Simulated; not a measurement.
# Mg7Sc (Sc on 12 % of the Mg sites, one arrangement): core-level shifts, part 2 of 3

Wanted: how composition and neighbours shift and broaden the core lines of Mg7Sc (Sc on 12 % of the Mg sites, one arrangement).

DFT, LDA, plane-wave PAW, default files, scalar-relativistic.

So far: The structure; Relaxation.

**3. Valence states**

First the ground state, then the DOS by atom and shell, which the cross sections turn into spectra.

The input, input.yaml:

```yaml
crystal:
  lattice:
    - [-4.7996744501, 2.7710933358, 5.2059164882]
    - [-4.7996744501, 2.7710933358, -5.2059164882]
    - [-3.1997829668, -5.5421866716, 5.2059164882]
  atoms:
    - { symbol: Mg, position: [0.8761803565, 0.6260342613, 0.7520363732] }
    - { symbol: Mg, position: [0.3729271456, 0.1234655937, 0.7519824368] }
    - { symbol: Mg, position: [0.2553799026, 0.7488582368, 0.5007616328] }
    - { symbol: Mg, position: [0.7490831626, 0.2539845176, 0.5018096764] }
    - { symbol: Mg, position: [0.6258407437, 0.8705251252, 0.2456703288] }
    - { symbol: Mg, position: [0.118886955, 0.3707798474, 0.2499446079] }
    - { symbol: Mg, position: [0.4973091103, 0.5039140244, 0.0006327768] }
    - { symbol: Sc, position: [0.0014728409, -0.004219927, -0.0013609225] }
    - { symbol: Mg, position: [0.3394463783, 0.3375534859, 0.5000553921] }
    - { symbol: Mg, position: [0.8324925896, 0.8378082081, 0.5043296712] }
    - { symbol: Mg, position: [0.7092501707, 0.4543488157, 0.2481903236] }
    - { symbol: Mg, position: [0.2029534307, 0.9594750965, 0.2492383672] }
    - { symbol: Mg, position: [0.0854061877, 0.5848677396, -0.0019824368] }
    - { symbol: Mg, position: [0.5821529768, 0.082299072, -0.0020363732] }
    - { symbol: Mg, position: [0.961024223, 0.2044193089, 0.7493672232] }
    - { symbol: Sc, position: [0.4568604924, 0.7125532603, 0.7513609225] }
kpoints:
  mp_grid: { grid: [4, 4, 4] }
scf:
  occupations: { method: fermi_dirac, width: 0.08 }
  n_extra_bands: 19
hamiltonian:
  xc: lda
  pseudopotentials: { kind: paw }
output:
  forces: true
  stress: true
  dos:
    projected: true
    de: 0.05
    e_range: [-30, 12]
    method: { smearing: { sigma: 0.1, scheme: gaussian } }
```

Started as:

```console
$ dft run input.yaml --threads 4 --pin off --max-ram 14336MiB --backend cpu --events-out ev --progress --plain --runs-dir out
```

Numbers of over 12 decimals in the logs are rounded to 6 here.

Output:

```text
[...]
Crystal: 16 atoms, lattice volume = 369.283 Å³
Basis set: ecut = 420 eV, 7227 PW (Γ)
Bands: 100, of which v1, the nominal top of the filled ones, is band 81 counted from 1 (80 counted from 0)
Symmetry: 2 space group operations
[...]
k-points: 36 of 64
[...]
SCF iter   1: F=—  HF=-30800.392285 eV  |F-HF|=—  |Δ(HF+E_count)|=         —  Δρ=6.26e-3  dr2=9.03e-2  ethr=1.77e-3  ⟨swp⟩=7.4  Hψ=13907  notcnv=0  defer=14
[...]
SCF iter   7: F=-30800.330647 eV  HF=-30800.330647 eV  |F-HF|=8.76e-9  |Δ(HF+E_count)|=   2.93e-8  Δρ=1.86e-6  dr2=1.61e-8  ethr=6.17e-11  ⟨swp⟩=9.7  Hψ=14049  notcnv=0
SCF 1 converged in 7 iterations: F = -30800.330647 eV  dr2 = 1.61e-8
[...]
SCF converged after 7 iterations
Free energy (F): -30800.330647 eV
[...]
Internal energy: -30800.097108 eV  (E = F + TS)
E sigma→0 (E₀):  -30800.213878 eV
Entropy (-TS):   -0.233539 eV (-14.596 meV/atom)
Fermi energy:    5.905877 eV
[...]
--- Forces (eV/Å), atoms counted from 1 ---
  atom   1  Mg     0.00390286     0.00072493     0.00090403
  atom   2  Mg    -0.00129413     0.00001025    -0.00051249
  atom   3  Mg     0.00109319     0.00073406     0.00024713
  atom   4  Mg     0.00068860    -0.00265081     0.00230129
  atom   5  Mg     0.00180514     0.00315391    -0.00212704
  atom   6  Mg    -0.00091434    -0.00120955    -0.00086186
  atom   7  Mg     0.00229214    -0.00235785    -0.00236749
  atom   8  Sc     0.00277587    -0.00093677     0.00021478
  atom   9  Mg     0.00091434     0.00120955     0.00086186
  atom  10  Mg    -0.00180514    -0.00315391     0.00212704
  atom  11  Mg    -0.00068860     0.00265081    -0.00230129
  atom  12  Mg    -0.00109319    -0.00073406    -0.00024713
  atom  13  Mg     0.00129413    -0.00001025     0.00051249
  atom  14  Mg    -0.00390286    -0.00072493    -0.00090403
  atom  15  Mg    -0.00229214     0.00235785     0.00236749
  atom  16  Sc    -0.00277587     0.00093677    -0.00021478
  max |Σ_I F_I| component: 7.59e-19 eV/Å
--- Stress (GPa, compression-positive) ---
       -1.590041      -0.112554       0.019640
       -0.112554      -2.302438      -0.213411
        0.019640      -0.213411      -2.585507
  P = ⅓ Tr σ = -2.1593 GPa (-21.593 kbar)
--- Band table (eV; the first three rows and the last of 36) ---
  k-point 0: bands = [... 77 lower, 4.5547, 4.6007, 5.9665, 6.1157, 6.4322, 6.4684, 6.7802, 6.9045, ... 15 higher]
  k-point 1: bands = [... 77 lower, 4.6923, 5.0111, 5.5291, 5.6125, 5.9383, 6.1838, 6.3903, 6.5481, ... 15 higher]
  k-point 2: bands = [... 77 lower, 5.0706, 5.0814, 5.2060, 5.2203, 5.2951, 5.3501, 5.5045, 5.8421, ... 15 higher]
  k-point 35: bands = [... 77 lower, 5.2152, 5.5489, 5.6836, 6.0485, 6.0490, 6.1786, 6.2505, 6.6728, ... 15 higher]
```

Wall time 51 s (4 threads of AMD EPYC (Zen 3), shared host); peak memory 1.5 GiB; 3 min of CPU time.

Reading the cycles: dr2 is the Hartree energy of the density residual (eV), the measure of convergence; HF is the Harris–Foulkes estimate of the energy, which meets the free energy F at convergence.

Numbers from this step:

```
pressure                                       : -2.159 GPa
zero of energy                                 : Fermi level
share of occupied states in no projected shell : 0.1555 of the occupied states in the window
DOS at the Fermi level                         : 11.87 states/eV/cell
```

The DOS has structure finer than the step of the table below, so its rows give means over 2 eV, whole bins alone (the curve runs from -30.0 to 2.73 eV). Peaks (eV: height): total -28.2: 53.4, 0.5: 13.5; Mg 3s -4.0: 4.80, -3.4: 4.67, -2.7: 4.64, -2.0: 4.14; Mg 3p* -0.5: 4.16, 0.0: 4.55, 0.5: 4.43, 1.2: 4.48; Sc 3d 0.5: 6.80, 1.2: 5.93, 1.7: 4.36; Sc 4s -3.0: 0.715, -1.9: 0.703, -1.5: 0.659, -0.9: 0.606.

* holds the states left over by the projection beside any projected weight of its own, shared among the starred shells. DOS against E, zero at the Fermi level; means over each step; values in states/eV/cell:

```tsv
E (eV)	total	Mg 3s	Mg 3p*	Sc 3d	Sc 4s	Sc 4p*	Sc 3p
-28	6.00	0.0154	2.2e-5	0.00223	0.00222	0	5.98
-26	0	0	0	0	0	0	0
-24	0	0	0	0	0	0	0
-22	0	0	0	0	0	0	0
-20	0	0	0	0	0	0	0
-18	0	0	0	0	0	0	0
-16	0	0	0	0	0	0	0
-14	0	0	0	0	0	0	0
-12	0	0	0	0	0	0	0
-10	0	0	0	0	0	0	0
-8	0	0	0	0	0	0	0
-6	1.86	1.67	0.00635	0.00893	0.167	0.00411	0
-4	4.27	3.57	0.141	0.133	0.394	0.0280	0
-2	6.31	3.56	1.23	0.812	0.526	0.180	0
0	10.0	1.60	3.67	3.91	0.318	0.527	0
```

Simulated valence spectra by photon energy, shown to 13 eV, since a deeper line would dwarf them at some energies; the 100 % can be that line's tail at the edge; this run's widths, added to any smearing of the DOS itself: Gaussian 0.35 eV, Lorentzian 0.1 eV plus 0.05 an eV of depth. Intensity against binding energy, zero at the Fermi level; values in % of the maximum within 13 eV:

```tsv
binding energy (eV)	21.2 eV	150 eV	1486.7 eV	2150 eV	9251.7 eV
-1.0	1.52	1.78	2.29	2.14	1.82
-0.5	4.38	4.64	4.14	3.84	3.36
0.0	65.6	64.5	33.9	30.3	26.3
0.5	94.0	96.1	68.6	63.6	58.5
1.0	66.3	70.9	74.0	71.3	69.8
1.5	48.3	55.7	90.7	89.5	89.0
2.0	41.6	49.6	97.7	97.3	97.0
2.5	31.1	40.0	99.4	99.3	97.9
3.0	24.9	34.0	99.2	99.7	99.7
3.5	19.1	27.4	87.3	87.8	87.0
4.0	17.3	26.0	90.3	91.0	90.7
4.5	13.1	20.4	74.2	74.8	74.1
5.0	11.2	17.9	68.0	68.7	68.4
5.5	8.42	13.8	53.2	53.6	52.9
6.0	6.43	10.8	42.5	42.8	42.3
6.5	3.28	5.63	22.0	22.1	21.8
7.0	1.09	2.02	7.32	7.22	6.76
7.5	0.545	1.14	3.82	3.67	3.15
8.0	0.366	0.876	2.78	2.61	2.06
8.5	0.273	0.750	2.31	2.11	1.54
9.0	0.215	0.681	2.05	1.84	1.24
9.5	0.176	0.643	1.90	1.69	1.05
10.0	0.147	0.623	1.83	1.59	0.918
10.5	0.125	0.615	1.79	1.54	0.830
11.0	0.109	0.617	1.79	1.52	0.769
11.5	-	0.626	1.81	1.53	0.727
12.0	-	0.642	1.85	1.55	0.699
12.5	-	0.663	1.90	1.59	0.683
```

Maxima picked by a test of local sharpness, so broad peaks and shoulders can be missing; peaks within 0.45 eV of a curve's cut are left out. Valence peaks, by row:

```tsv
photon energy (eV)	binding energy (eV)	height (% of the maximum within 13 eV)	main shell	its share (%)
21.2	0.3	100	Sc 3d	92.61
150	28.2	232.2	Sc 3p	99.94
150	3.9	26.53	Mg 3s	75.23
150	0.35	100	Sc 3d	80.91
1487	28.2	667.3	Sc 3p	99.95
1487	3.95	91.03	Mg 3s	87.57
1487	3.05	99.43	Mg 3s	85.65
1487	2.6	100	Mg 3s	86.59
1487	1.9	98.43	Mg 3s	80.1
2150	28.2	535.6	Sc 3p	99.93
2150	3.95	91.76	Mg 3s	86.75
2150	3.05	100	Mg 3s	85.04
2150	2.6	99.95	Mg 3s	86.51
2150	1.9	97.8	Mg 3s	80.51
9252	28.2	162.2	Sc 3p	99.78
9252	3.95	91.45	Mg 3s	81.32
9252	3.05	100	Mg 3s	79.45
9252	1.95	97.52	Mg 3s	75.66
```

The intensity has structure finer than the step of the table below, so its rows give means over 1 eV, whole bins alone (the curve runs from -30.0 to 1.43 eV). Peaks (eV: height): Mg L2,3 -3.9: 93.2, -2.6: 99.8; Sc L-alpha -0.3: 99.9.

Shapes are the site's partial DOS without matrix elements, which overweights lines from ligand s bands. The intensity by emission energy less the core level's binding energy, zero at the Fermi level; means over each step; values in % of the unpolarised maximum:

```tsv
emission energy less the core level's binding energy (eV)	Mg L2,3	Sc L-alpha
-29	0.176	0.0452
-28	0.291	0.0693
-27	0.116	0.0347
-26	0.0572	0.0204
-25	0.0431	0.0169
-24	0.0395	0.0163
-23	0.0397	0.0168
-22	0.0418	0.0178
-21	0.0454	0.0193
-20	0.0503	0.0211
-19	0.0566	0.0234
-18	0.0646	0.0262
-17	0.0748	0.0296
-16	0.0880	0.0337
-15	0.105	0.0389
-14	0.129	0.0454
-13	0.161	0.0538
-12	0.208	0.0647
-11	0.282	0.0796
-10	0.405	0.101
-9	0.646	0.132
-8	1.27	0.183
-7	6.74	0.284
-6	38.5	0.650
-5	65.0	1.98
-4	82.7	5.26
-3	94.2	13.1
-2	86.9	30.6
-1	59.3	63.4
0	21.5	59.2
```

Sums over each group's atoms; left-over states aren't shared out by site. Site centres, by row:

```tsv
group	element	shell	occupied states	centre of occupied part (eV)	centre up to the window's top (eV)
Mg1	Mg	3s	2.776	-3.268	-2.511
Mg2	Mg	3s	2.749	-3.286	-2.448
Mg3	Mg	3s	2.735	-3.283	-2.411
Mg4	Mg	3s	2.758	-3.281	-2.458
Mg5	Mg	3s	2.827	-3.223	-2.342
Mg6	Mg	3s	2.833	-3.233	-2.382
Mg7	Mg	3s	2.892	-3.21	-2.532
Sc8	Sc	4s	2.597	-2.854	-2.107
Sc8	Sc	3p	11.96	-28.19	-28.19
Sc8	Sc	3d	4.633	-1.122	0.5726
```

Window up to 2.7 eV. Shell moments, by row:

```tsv
element	shell	occupied states an atom	centre of occupied part (eV)	rms width of occupied part (eV)	centre up to the window's top (eV)	rms width up to the window's top (eV)
Mg	3s	1.398	-3.254	1.905	-2.44	2.516
Mg	3p*	0.4468	-1.105	0.9177	0.5746	1.505
Sc	4s	1.299	-2.854	1.978	-2.107	2.433
Sc	3p	5.979	-28.19	0.08453	-28.19	0.08453
Sc	4p*	0.4642	-1.194	1.046	0.5212	1.574
Sc	3d	2.316	-1.122	1.315	0.5726	1.421
```

Shapes are the site's partial DOS without matrix elements, which overweights lines from ligand s bands. Emission peaks, by row:

```tsv
line	energy (eV)	height (%)
Mg L2,3	-5.85	48.31
Mg L2,3	-5.15	67.12
Mg L2,3	-3.9	93.91
Mg L2,3	-3.2	97.35
Mg L2,3	-2.6	100
Mg L2,3	-1.9	91.48
Mg L2,3	-1.5	81.25
Mg L2,3	-0.85	53.5
Sc L-alpha	-0.25	100
```

Table of broadened DOS, unweighted empty DOS by E, zero at the Fermi level; read off at these points:

```tsv
E (eV)	broadened DOS, unweighted empty DOS (states/eV/cell)
-0.93	1.4e-4
-0.82	9.7e-4
-0.72	0.00549
-0.62	0.0255
-0.53	0.0980
-0.42	0.311
-0.33	0.820
-0.23	1.81
-0.12	3.37
-0.03	5.37
0.07	7.45
0.17	9.21
0.28	10.4
0.38	11.0
0.47	11.2
0.68	10.6
0.78	10.3
0.88	10.2
0.97	10.3
1.07	10.5
1.18	10.7
1.27	10.6
1.38	10.3
1.48	9.90
1.57	9.63
1.68	9.60
1.77	9.81
1.88	10.2
1.98	10.6
2.08	11.0
```

The spectra weight each projected shell by its atomic cross section (Dirac–Hartree–Slater) and angular factor, for linear light with the analyser at 0° from the polarisation. Broadening, on top of any smearing of the DOS itself: a Gaussian of 0.35 eV and a Lorentzian of 0.1 eV plus 0.05 times the binding energy (full widths), Fermi edge at 300 K. Curves are cut 10 eV under the photon energy, above any shell that the free atom's threshold puts out of reach, or at the lower edge of the window: 11.2 eV at 21.2 eV, 30 eV at 150 eV, 30 eV at 1486.7 eV, 30 eV at 2150 eV and 30 eV at 9251.7 eV. A star in tables and legends marks shells that hold the states left over by the projection (15.6 % of the filled ones), a stand-in for orbitals that the files don't project on. Dipole terms alone, which is rough above 3 keV; no background, satellites or final-state effects.

How the area divides among the shells (%):

```tsv
shell	21.2 eV	150 eV	1486.7 eV	2150 eV	9251.7 eV
Mg 3s	27.4	13.7	21.7	25.4	46.3
Mg 3p*	0.8	1.7	0.3	0.2	0.1
Sc 4s	2.5	1.4	3.2	4.2	12.5
Sc 3p	0.0	64.7	73.7	69.4	40.9
Sc 3d	69.1	18.3	0.9	0.6	0.1
```

The largest force component on a free atom is 0.004 eV/Å, so the atoms are at rest for these settings too. At the Fermi level the DOS is 11.87 states/eV a cell.

**4. Core holes**

XPS shifts tell sites apart. Each chosen atom gets a core hole in a self-consistent pass of its own.

The input, input.yaml:

```yaml
crystal:
  lattice:
    - [-4.7996744501, 2.7710933358, 5.2059164882]
    - [-4.7996744501, 2.7710933358, -5.2059164882]
    - [-3.1997829668, -5.5421866716, 5.2059164882]
  atoms:
    - { symbol: Mg, position: [0.8761803565, 0.6260342613, 0.7520363732] }
    - { symbol: Mg, position: [0.3729271456, 0.1234655937, 0.7519824368] }
    - { symbol: Mg, position: [0.2553799026, 0.7488582368, 0.5007616328] }
    - { symbol: Mg_h, position: [0.7490831626, 0.2539845176, 0.5018096764] }
    - { symbol: Mg, position: [0.6258407437, 0.8705251252, 0.2456703288] }
    - { symbol: Mg, position: [0.118886955, 0.3707798474, 0.2499446079] }
    - { symbol: Mg, position: [0.4973091103, 0.5039140244, 0.0006327768] }
    - { symbol: Sc_h, position: [0.0014728409, -0.004219927, -0.0013609225] }
    - { symbol: Mg, position: [0.3394463783, 0.3375534859, 0.5000553921] }
    - { symbol: Mg, position: [0.8324925896, 0.8378082081, 0.5043296712] }
    - { symbol: Mg, position: [0.7092501707, 0.4543488157, 0.2481903236] }
    - { symbol: Mg, position: [0.2029534307, 0.9594750965, 0.2492383672] }
    - { symbol: Mg, position: [0.0854061877, 0.5848677396, -0.0019824368] }
    - { symbol: Mg_h, position: [0.5821529768, 0.082299072, -0.0020363732] }
    - { symbol: Mg_h, position: [0.961024223, 0.2044193089, 0.7493672232] }
    - { symbol: Sc_h, position: [0.4568604924, 0.7125532603, 0.7513609225] }
kpoints:
  mp_grid: { grid: [4, 4, 4] }
scf:
  occupations: { method: fermi_dirac, width: 0.08 }
  n_extra_bands: 16
hamiltonian:
  xc: lda
  pseudopotentials: { kind: paw }
output:
  forces: true
  core_levels:
    shells: { Mg_h: "2p", Sc_h: "2p" }
    counted_from: fermi_level
    add_spin: false
```

Output:

```text
[...]
Crystal: 16 atoms, lattice volume = 369.283 Å³
Basis set: ecut = 420 eV, 7227 PW (Γ)
Bands: 97, of which v1, the nominal top of the filled ones, is band 81 counted from 1 (80 counted from 0)
Symmetry: 1 space group operations
[...]
k-points: 36 of 64 (time reversal used)
[...]
SCF iter   1: F=—  HF=-30800.392480 eV  |F-HF|=—  |Δ(HF+E_count)|=         —  Δρ=6.25e-3  dr2=8.92e-2  ethr=1.77e-3  ⟨swp⟩=6.7  Hψ=12822  notcnv=0
[...]
SCF iter   7: F=-30800.330647 eV  HF=-30800.330647 eV  |F-HF|=7.85e-9  |Δ(HF+E_count)|=   2.13e-8  Δρ=1.74e-6  dr2=1.26e-8  ethr=6.17e-11  ⟨swp⟩=6.9  Hψ=12961  notcnv=0
SCF 1 converged in 7 iterations: F = -30800.330647 eV  dr2 = 1.26e-8
[...]
── core hole 1/5: 2p of Mg_h 3 ──
── 2p of Mg_h 3: 49.582 eV over the cell without the hole, in 8 iterations ──
── core hole 2/5: 2p of Sc_h 7 ──
── 2p of Sc_h 7: 397.748 eV over the cell without the hole, in 10 iterations ──
── core hole 3/5: 2p of Mg_h 13 ──
── 2p of Mg_h 13: 49.631 eV over the cell without the hole, in 8 iterations ──
── core hole 4/5: 2p of Mg_h 14 ──
── 2p of Mg_h 14: 49.700 eV over the cell without the hole, in 8 iterations ──
── core hole 5/5: 2p of Sc_h 15 ──
── 2p of Sc_h 15: 397.748 eV over the cell without the hole, in 10 iterations ──
SCF converged after 7 iterations
Free energy (F): -30800.330647 eV
[...]
Internal energy: -30800.097108 eV  (E = F + TS)
E sigma→0 (E₀):  -30800.213878 eV
Entropy (-TS):   -0.233539 eV (-14.596 meV/atom)
Fermi energy:    5.905876 eV
[...]
--- Forces (eV/Å), atoms counted from 1 ---
  atom   1  Mg       0.00390272     0.00072387     0.00090187
  atom   2  Mg      -0.00129113     0.00000832    -0.00050949
  atom   3  Mg       0.00109044     0.00073228     0.00024953
  atom   4  Mg_h     0.00068855    -0.00264762     0.00230018
  atom   5  Mg       0.00180407     0.00315632    -0.00212698
  atom   6  Mg      -0.00091203    -0.00121052    -0.00086214
  atom   7  Mg       0.00229052    -0.00235698    -0.00236634
  atom   8  Sc_h     0.00277420    -0.00093732     0.00021937
  atom   9  Mg       0.00091193     0.00121074     0.00086228
  atom  10  Mg      -0.00180413    -0.00315645     0.00212670
  atom  11  Mg      -0.00068848     0.00264759    -0.00230011
  atom  12  Mg      -0.00109040    -0.00073230    -0.00024948
  atom  13  Mg       0.00129132    -0.00000833     0.00050963
  atom  14  Mg_h    -0.00390285    -0.00072393    -0.00090171
  atom  15  Mg_h    -0.00229067     0.00235690     0.00236606
  atom  16  Sc_h    -0.00277465     0.00093833    -0.00021927
  max |Σ_I F_I| component: 9.02e-7 eV/Å
--- Band table (eV; the first three rows and the last of 36) ---
  k-point 0: bands = [... 77 lower, 4.5547, 4.6007, 5.9665, 6.1157, 6.4322, 6.4684, 6.7802, 6.9045, ... 12 higher]
  k-point 1: bands = [... 77 lower, 4.6923, 5.0111, 5.5291, 5.6125, 5.9383, 6.1838, 6.3903, 6.5481, ... 12 higher]
  k-point 2: bands = [... 77 lower, 5.0706, 5.0814, 5.2060, 5.2203, 5.2951, 5.3501, 5.5045, 5.8421, ... 12 higher]
  k-point 35: bands = [... 77 lower, 5.2152, 5.5489, 5.6836, 6.0485, 6.0490, 6.1786, 6.2505, 6.6728, ... 12 higher]
--- Core levels from the Fermi level (as output.core_levels.counted_from types it; a hole's nearest image at 7.6 Å) ---
  the holes have no spin, as output.core_levels.add_spin types it
  atom         alike  shell      binding/eV   shift/eV difference/eV images/eV   SCF
  Mg_h 3           1     2p          49.582     +0.000        49.582         –     8
  Sc_h 7           1     2p         397.748     +0.000       397.748         –    10
  Mg_h 13          1     2p          49.631     +0.049        49.631         –     8
  Mg_h 14          1     2p          49.700     +0.118        49.700         –     8
  Sc_h 15          1     2p         397.748     -0.000       397.748         –    10
  the dataset of Mg_h with a 2p hole: scattering error 0.005 eV (0.000 eV in the local channel); free atom: scalar-relativistic, large and small components
  the two lines of Mg_h's 2p: 2p1/2 +0.179 eV and 2p3/2 -0.090 eV off its levels, 1 : 2 in strength
  the dataset of Sc_h with a 2p hole: scattering error 0.004 eV; free atom: scalar-relativistic, large and small components
  the two lines of Sc_h's 2p: 2p1/2 +3.005 eV and 2p3/2 -1.503 eV off its levels, 1 : 2 in strength
```

Elapsed: 8.6 min, on 4 threads; peak memory 1.5 GiB; 28 min of CPU time.

This step gave:

| Property | Result |
| --- | --- |
| symmetry operations | 1 |

Each level is the free energy with the hole less that without it. The electron goes to the Fermi level, so the difference is a binding energy from E_F. The hole's nearest image is 7.6 Å away, and the holes carry no spin, so absolute levels are rough.

```tsv
atom	region	shell	level (eV)	shift (eV)	j lines (eV)	doubts
Mg4	-	2p	49.58	-0.12	49.76 / 49.49	-
Sc8	-	2p	397.75	+0.00	400.75 / 396.25	-
Mg14	-	2p	49.63	-0.07	49.81 / 49.54	-
Mg15	-	2p	49.70	+0.00	49.88 / 49.61	-
Sc16	-	2p	397.75	+0.00	400.75 / 396.25	-
```

Levels of p, d and f shells are means over their two j lines, weighted by degeneracy; the splitting comes from the atom's own solve. Shifts count from the last listed atom of each element.

The Mg 2p lines of the listed atoms alone (other atoms of the cell aren't counted), as Gaussians 0.3 eV wide, no depth weighting. Intensity against Mg 2p level; read off at these points:

Mg 2p level (eV), intensity (%) and a bar:
```
     48.8          0 
     49.0          0 
     49.2          4 #
     49.4         52 ################
     49.6         99 ##############################
     49.8         63 ###################
     50.0         19 ######
     50.2          1 
     50.4          0
```

The Sc 2p lines of the listed atoms alone (other atoms of the cell aren't counted), as Gaussians 0.8 eV wide, no depth weighting. Table of intensity by Sc 2p level; read off at these points:

```tsv
Sc 2p level (eV)	intensity (%)
394.75	0.00630
395.00	0.122
395.25	1.37
395.50	9.03
395.75	34.6
396.00	77.1
396.25	100.0
396.50	75.5
396.75	33.2
397.00	8.50
397.25	1.27
397.50	0.110
397.75	0.00559
398.00	1.7e-4
398.25	0
398.50	0
398.75	0
399.00	0
399.25	0.00287
399.50	0.0565
399.75	0.646
400.00	4.31
400.25	16.7
400.50	37.9
400.75	50.0
401.00	38.4
401.25	17.1
401.50	4.46
401.75	0.673
402.00	0.0594
402.25	0.00305
```

[end of part 2 of 3]

[Logs are printed without paths, hosts, clocks, repeated set-up lines and the standing remarks that a program may print on its own settings, such as how far it seeks lower states.]

[Hosts, paths, dates, database ids (printed as entryN), source tags and the programs' standing remarks are cut or masked in the printed files.]

[Maps of the electrostatic potential energy from the program leave out the sawtooth potential of an applied field or a dipole correction, so their vacuum need not be flat; work functions include it.]
